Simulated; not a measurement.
# From PBE to G0W0: MoS2/WS2 (heterobilayer)

Wanted: the gap of MoS2/WS2 (heterobilayer) with a many-body correction, and the time that it takes.

Method: PBE, then G0W0 on it, plane waves, PAW.

This is a report of a sequence of runs, with most program output left out.

### 1. The starting structure

The cell holds 6 atoms: 1 Mo, 4 S and 1 W. Its edges and angles: a = 3.185 Å, b = 3.185 Å, c = 45.800 Å, α = 90.0°, β = 90.0°, γ = 120.0°. Regions: layer 1 (MoS2), 3 atoms (1 Mo and 2 S); layer 2 (WS2), 3 atoms (1 W and 2 S). Vacuum lies along c.

The start is a generated structure, not a measured one. At the settings of the band run the largest force is still 0.11 eV/Å. Spin-orbit coupling is left out unless a step names it. The default PAW set here is soft_2. Its files were made with PBE. The Coulomb interaction is cut off across the vacuum.

### 2. Relaxation

The structure is relaxed first.

This step: DFT, PBE with D3(BJ) dispersion, plane waves, PAW.

File input.yaml:

```yaml
crystal:
  lattice:
    - [3.185, 0.0, 0.0]
    - [-1.5925, 2.7582909111, 0.0]
    - [0.0, 0.0, 45.8]
  atoms:
    - { symbol: Mo, position: [0.3333333333, 0.6666666667, 0.4329694323] }
    - { symbol: S, position: [0.6666666667, 0.3333333333, 0.4672489083] }
    - { symbol: S, position: [0.6666666667, 0.3333333333, 0.3986899563] }
    - { symbol: W, position: [0.0, 0.0, 0.5670305677] }
    - { symbol: S, position: [0.6666666667, 0.3333333333, 0.6013100437] }
    - { symbol: S, position: [0.6666666667, 0.3333333333, 0.5327510917] }
  periodic: [true, true, false]
kpoints:
  mp_grid: { grid: [9, 9, 1] }
hamiltonian:
  xc: pbe
  dispersion: d3bj
scf:
  occupations: { method: fermi_dirac, width: 0.02 }
relax:
  f_tol: 0.01
  max_steps: 100
  cell: {}
```

Run with:

```console
> dft run input.yaml --threads 3 --pin off --max-ram 64512MiB --backend cuda --events-out ev --progress --plain --runs-dir out --devices 1 --max-vram 24GiB  # rebuilt from the run's record
```

Wall time 12 s (1 × NVIDIA H100 80GB HBM3 (shared by 3 runs) with 3 threads of AMD EPYC 7R13 (Zen 3), shared host); peak memory 1.1 GiB; 12 s of CPU time.

Step by step:

| step | energy less that of the first step (eV) | largest force component (eV/Å) | volume (Å³) |
| --- | --- | --- | --- |
| 1 | 0.0000 | 0.7202 | 402.36 |
| 2 | -0.1062 | 0.2384 | 395.66 |
| 3 | -0.1074 | 0.3675 | 393.84 |
| 4 | -0.1152 | 0.0102 | 394.64 |
| 5 | -0.1152 | 0.0012 | 394.70 |
| 6* | -0.1150 | 0.0013 | 394.70 |

Relaxation steps marked * repeat the geometry before them on a plane-wave basis chosen anew for their cell, so energy and pressure can jump there.

The run keeps the 6 symmetry operations that it works with, so distortions that break them were not tested.

| cell as run | before | after | change |
| --- | --- | --- | --- |
| a (Å) | 3.185 | 3.155 | -1.0 % |
| b (Å) | 3.185 | 3.155 | -1.0 % |

The atoms that moved most (Å, along periodic axes as changes of fractional coordinates times the final cell, across vacuum about the mean position):

| atom | dx | dy | dz | length |
| --- | --- | --- | --- | --- |
| S5 | 0.000 | 0.000 | 0.256 | 0.256 |
| S2 | 0.000 | 0.000 | -0.253 | 0.253 |
| W4 | 0.000 | 0.000 | 0.249 | 0.249 |
| Mo1 | 0.000 | 0.000 | -0.249 | 0.249 |
| S3 | 0.000 | 0.000 | -0.246 | 0.246 |
| S6 | 0.000 | 0.000 | 0.243 | 0.243 |

Final coordinates:

```xyz
6
Lattice="3.1545 0.0000 0.0000 -1.5773 2.7319 0.0000 0.0000 0.0000 45.8000" Properties=species:S:1:pos:R:3
Mo    0.0000    1.8213   19.5813
S     1.5773    0.9106   21.1466
S     1.5773    0.9106   18.0142
W     0.0000    0.0000   26.2187
S     1.5773    0.9106   27.7965
S     1.5773    0.9106   24.6428
```

The program's warnings for this run: band table not solved further.

### 3. The PBE band structure

Levels along a band path and on the mesh show where this functional puts the band edges.

This step: DFT, PBE, plane waves, PAW.

The cell differs from the one that the last finished run ended in (c 45.800 → 42.800 Å).

File input.yaml:

```yaml
crystal:
  lattice:
    - [3.1545418407, 0.0, 0.0]
    - [-1.5772709203, 2.7319133713, 0.0]
    - [0.0, 0.0, 42.8]
  atoms:
    - { symbol: Mo, position: [0.3333333333, 0.6666666667, 0.4223355719] }
    - { symbol: S, position: [0.6666666667, 0.3333333333, 0.4589079125] }
    - { symbol: S, position: [0.6666666667, 0.3333333333, 0.3857211132] }
    - { symbol: W, position: [0.0, 0.0, 0.5774157734] }
    - { symbol: S, position: [0.6666666667, 0.3333333333, 0.6142788868] }
    - { symbol: S, position: [0.6666666667, 0.3333333333, 0.5405943044] }
  periodic: [true, true, false]
kpoints:
  mp_grid: { grid: [9, 9, 1] }
  band_path:
    path:
      - [0, 0, 0]
      - [0.5, 0, 0]
      - [0.3333333333333, 0.3333333333333, 0]
      - [0, 0, 0]
    npoints: 6
hamiltonian:
  xc: pbe
scf:
  occupations: { method: fermi_dirac, width: 0.02 }
  n_extra_bands: 6
output:
  eigenvalues: true
  forces: true
  stress: true
  write_density: true
  write_potential: true
  elf: true
  volumetric_format: npy
```

It took 4 s on 1 × NVIDIA H100 80GB HBM3 (shared by 3 runs) with 3 threads; peak memory 1.1 GiB.

Numbers from this step:

```
filled bands                    : 26
gap                             : 1.429 eV
valence top at                  : Γ
conduction bottom at            : K
least direct gap                : 1.551 eV
cell height                     : 42.8 Å
thickness between outer atoms   : 9.782 Å
ionisation potential (top face) : 5.563 eV
electron affinity (top face)    : 4.134 eV
```

Over mesh and path the gap is 1.429 eV, from k = Γ to k = (0.333, 0.333, 0.000). The least direct gap found is 1.551 eV, at k = (0.333, 0.333, 0.000).

Electronic bands along the path, in eV, zero at the top of the highest nominally filled band:

| point | band 23 | band 24 | band 25 | band 26 | band 27 | band 28 | band 29 | band 30 |
| --- | --- | --- | --- | --- | --- | --- | --- | --- |
| Γ | -1.68 | -1.68 | -0.54 | 0.00 | 2.49 | 2.49 | 2.72 | 2.72 |
| halfway | -1.98 | -1.56 | -1.12 | -0.97 | 1.76 | 2.07 | 2.23 | 2.47 |
| M | -1.33 | -1.25 | -1.13 | -0.91 | 2.00 | 2.49 | 2.85 | 3.23 |
| halfway | -2.44 | -2.12 | -0.65 | -0.55 | 1.88 | 2.51 | 2.79 | 3.15 |
| K | -2.75 | -2.34 | -0.34 | -0.12 | 1.43 | 1.82 | 2.68 | 3.14 |
| halfway | -1.63 | -1.29 | -1.14 | -0.96 | 1.53 | 1.89 | 2.21 | 2.38 |
| Γ | -1.68 | -1.68 | -0.54 | 0.00 | 2.49 | 2.49 | 2.72 | 2.72 |

ELF in the ca plane at fractional y = 0.333, with atoms of S within 0.2 Å of it. It is the smooth field of the valence electrons, not physical close to the nuclei.

Ten even steps from '0' (0.00) to '9' (0.95), each cell a mean:
```
98886212688888302788887322588888752000000000
96467424774699503997467523674589974200000000
93047424750399614995027523661189985200000000
97577413775699503997567523675599974100000000
88885212588887301688886322478888741000000000
34542232245432000134542222235543100000000000
01211242112100000001221243112110000000000000
45652222246543100245653222246654210000000000
```
Columns run along c (16.0 Å, from fractional 0.37 to 0.75 of the cell), rows up along a (3.2 Å). Atoms in or near the plane, at fractional coordinates: S at (0.46, 0.67), S at (0.39, 0.67), S at (0.61, 0.67), S at (0.54, 0.67).

Valence density in the ca plane at fractional y = 0.333, with atoms of S within 0.2 Å of it. It is the smooth field of the valence electrons, not physical close to the nuclei.

Values in units of 1e-1 e/Å³, 5 rows by 16 columns, each cell a mean:
```
0.0 0.0 0.0 0.0 0.0 0.2 3.9 9.2 4.6 4.9 9.2 3.5 0.8 6.8 8.5 3.6
0.0 0.0 0.0 0.0 0.0 0.3 6.7 7.3 5.5 5.9 7.3 6.2 1.3 8.5 7.9 3.3
0.0 0.0 0.0 0.0 0.0 0.2 4.0 9.2 4.7 5.0 9.2 3.6 0.8 6.8 8.4 3.6
0.0 0.0 0.0 0.0 0.0 0.1 0.9 3.0 5.2 5.0 2.9 0.8 0.3 1.7 3.4 6.5
0.0 0.0 0.0 0.0 0.0 0.1 0.8 2.8 5.0 4.8 2.7 0.8 0.2 1.6 3.3 6.9
```
Columns run along c (16.0 Å, from fractional 0.22 to 0.59 of the cell), rows up along a (3.2 Å). Atoms in or near the plane, at fractional coordinates: S at (0.46, 0.67), S at (0.39, 0.67), S at (0.54, 0.67).

### 4. G0W0 on the 9×9×1 mesh

G0W0 replaces the xc potential by a self-energy built once from the orbitals of the start. Levels are corrected in the window of bands that the input names, at points of the mesh.

This step: G0W0 on PBE, plane waves, PAW.

input.yaml, the sections that differ from step 3:

```yaml
kpoints:
  mp_grid: { grid: [9, 9, 1] }
scf:
  occupations: { method: fixed }
  convergence: { dr2_threshold: 1.0e-10 }
gw:
  n_empty_bands: 599
  ecut_chi: 80.0
  qp_bands: [v2, c2]
  qp_kpoints: band_edges
  screening: { model: contour_deformation }
# crystal, hamiltonian: as in step 3
# output: removed
```

Wall time 75 s (1 × NVIDIA H100 80GB HBM3 (shared by 3 runs) with 3 threads); peak memory 3 GiB.

Numbers from this step:

| Item | Value |
| --- | --- |
| bands summed | 625 |
| plane waves in the screening matrix | 567 |
| q-points in the mesh | 81 |
| G0W0 gap over the corrected points | 2.261 eV |
| k of the valence top | 0, 0, 0 |
| k of the conduction bottom | 0.3333, 0.3333, 0 |
| starting gap on the mesh | 1.429 eV |
| Z at the valence top | 0.7389 |
| Z at the conduction bottom | 0.7263 |
| least direct G0W0 gap over the corrected points | 2.420 eV |

Over 9 of 12 irreducible mesh points the G0W0 gap is 2.261 eV, from k = Γ to k = (0.333, 0.333, 0.000). The PBE gap of this run on the mesh is 1.429 eV. The two states that bound the G0W0 gap lie that far apart at the start, so the correction of the gap is 2.261 − 1.429 = +0.832 eV.

Labels follow the order of the start: v1 is the top filled band, c1 the lowest empty one; levels that stay degenerate share a row, the window can cut a multiplet, doubted levels are not marked in this list, bands outside the window were not corrected, and the list may be a part of the corrected levels. The levels before and after the correction (eV, zero at the valence-band top of each column):

|  | conduction bottom | valence top |
| --- | --- | --- |
| Kohn-Sham | 1.43 | 0.00 |
| G0W0 | 2.26 | 0.00 |

|  | level | occupation | energy (eV) |
| --- | --- | --- | --- |
| Kohn-Sham | Γ v2 | 2 | -0.536 |
| Kohn-Sham | Γ v1 | 2 | 0.000 |
| Kohn-Sham | Γ c1-c2 | 0 | 2.491 |
| Kohn-Sham | (0.333 0.333 0) v2 | 2 | -0.345 |
| Kohn-Sham | (0.333 0.333 0) v1 | 2 | -0.123 |
| Kohn-Sham | (0.333 0.333 0) c1 | 0 | 1.429 |
| Kohn-Sham | (0.333 0.333 0) c2 | 0 | 1.819 |
| G0W0 | Γ v2 | 2 | -0.553 |
| G0W0 | Γ v1 | 2 | 0.000 |
| G0W0 | Γ c1-c2 | 0 | 3.289 |
| G0W0 | (0.333 0.333 0) v2 | 2 | -0.159 |
| G0W0 | (0.333 0.333 0) v1 | 2 | -0.160 |
| G0W0 | (0.333 0.333 0) c1 | 0 | 2.261 |
| G0W0 | (0.333 0.333 0) c2 | 0 | 2.466 |

The parts of the quasiparticle energy for the two states that bound the G0W0 gap, in eV on the run's own scale (QP = start + Σx + Σc − Vxc, with Σc at the quasiparticle energy):

| edge | k | band | start | Σx | Σc | Vxc | Z | QP |
| --- | --- | --- | --- | --- | --- | --- | --- | --- |
| valence top | Γ | 26 | −5.572 | −19.002 | 0.800 | −18.082 | 0.739 | −5.691 |
| conduction bottom | (0.333, 0.333, 0.000) | 27 | −4.143 | −16.203 | −3.659 | −20.577 | 0.726 | −3.429 |

### 5. Spin-orbit coupling in PBE

This run has two-component orbitals with spin-orbit coupling.

This step: DFT, PBE with spin-orbit coupling, plane waves, PAW.

input.yaml, the sections that differ from step 4:

```yaml
kpoints:
  mp_grid: { grid: [9, 9, 1] }
  band_path:
    path: [[0.0, 0.0, 0.0], [0.5, 0.0, 0.0], [0.3333333333, 0.3333333333, 0.0]]
    npoints: 1
scf:
  occupations: { method: fixed }
  n_extra_bands: 12
magnetization:
  noncollinear: true
  spin_orbit: true
output:
  eigenvalues: true
  forces: true
  stress: true
# crystal, hamiltonian: as in step 4
# gw: removed
```

The job ended after 8.1 s (1 × NVIDIA H100 80GB HBM3 (shared by 3 runs) with 3 threads; peak memory 1.1 GiB; 13 s of CPU time).

This step gave:

```
gap                             : 1.331 eV
valence top at                  : K
conduction bottom at            : K
least direct gap                : 1.331 eV
cell height                     : 42.8 Å
thickness between outer atoms   : 9.782 Å
ionisation potential (top face) : 5.467 eV
electron affinity (top face)    : 4.137 eV
```

Over mesh and listed points the gap is 1.331 eV, direct, at k = (0.333, 0.333, 0.000). PBE+SOC against PBE: 1.331 − 1.429 = −0.098 eV. Mesh, set of files and cutoff are the same, but the valence top lies at another k point, so this need not be the shift of one pair of states. The spin-orbit run sees mesh and listed points alone, so its gap is an upper bound: the coupling can move an edge off these points, the more so as this crystal has no centre of inversion, and the change over the zone, its sign included where it is small, is not known.

### 6. Side by side

Each gap is the least one over the points named; times are wall times on shared hosts, not benchmarks. A G0W0 time includes the run's own self-consistent start. Runs with listed points see these and the mesh alone, so an edge that moves elsewhere is missed.

| level | mesh | files, cutoff | bands summed, screening | points | gap (eV) | valence top | conduction bottom | least direct gap (eV) | time |
| --- | --- | --- | --- | --- | --- | --- | --- | --- | --- |
| PBE | 9×9×1 | soft_2 PAW, 420 eV | - | mesh and path | 1.429 | Γ | (0.333, 0.333, 0.000) | 1.551 | 4 s |
| PBE+SOC | 9×9×1 | soft_2 PAW, 420 eV | - | mesh and listed points | 1.331 | (0.333, 0.333, 0.000) | (0.333, 0.333, 0.000) | 1.331 | 8.1 s |
| G0W0@PBE | 9×9×1 | soft_2 PAW, 420 eV | 625, 80 eV | 9 of 12 irreducible mesh points | 2.261 | Γ | (0.333, 0.333, 0.000) | 2.420 | 75 s |

### 7. Summary of results

* PBE gap over mesh and path: 1.429 eV, from k = Γ to k = (0.333, 0.333, 0.000)
* G0W0@PBE gap over 9 of 12 irreducible mesh points: 2.261 eV, from k = Γ to k = (0.333, 0.333, 0.000)
* PBE+SOC gap over mesh and listed points: 1.331 eV
* GW settings: 9×9×1 mesh, 599 empty bands, screening to 80 eV
* known limits: finite bands, screening cutoff and k mesh; no spin-orbit coupling in G0W0

**Reading.** Over 9 of 12 irreducible mesh points the G0W0 gap is 2.261 eV, from k = Γ to k = (0.333, 0.333, 0.000). The PBE gap of this run on the mesh is 1.429 eV. The two states that bound the G0W0 gap lie that far apart at the start, so the correction of the gap is 2.261 − 1.429 = +0.832 eV. The valence state moves by −5.691 − (−5.572) = −0.119 eV and the conduction state by −3.429 − (−4.143) = +0.714 eV, on the run's own scale; how far single levels stand from their limit in bands is not shown. Both edges that PBE shows over mesh and path lie at k points where levels were corrected. Levels at other points were not corrected, so a lower G0W0 gap elsewhere in the zone is not ruled out. No second run with other bands and screening cutoff is shown, so the distance to the basis limit is not known. PBE+SOC against PBE: 1.331 − 1.429 = −0.098 eV. Mesh, set of files and cutoff are the same, but the valence top lies at another k point, so this need not be the shift of one pair of states. The spin-orbit run sees mesh and listed points alone, so its gap is an upper bound: the coupling can move an edge off these points, the more so as this crystal has no centre of inversion, and the change over the zone, its sign included where it is small, is not known. What spin-orbit coupling does to the G0W0 levels was not computed, so no sum with the G0W0 gap is formed. The G0W0 runs are scalar-relativistic. No pair of G0W0 runs that differ in the mesh alone is shown (9×9×1 is a supercell whose nearest images lie 28 Å apart), so the error from the mesh is not known here. G0W0 is shown with one set of atomic data (soft_2 PAW), so the error from the files is not known here.

[Paths, hosts, dates, memory and timing lines, banners, echoed tables and standing remarks are left out of the program output.]

[Logs are printed without paths, hosts, clocks, repeated set-up lines and the standing remarks that a program may print on its own settings, such as how far it seeks lower states.]

[Runs of the session that timed out or met a known fault of the program may be left out.]

[Cells called generated may have been cut or substituted from an entry of the Crystallography Open Database or the Materials Project.]

[Hosts, paths, dates, database ids (printed as entryN), source tags and the programs' standing remarks are cut or masked in the printed files.]
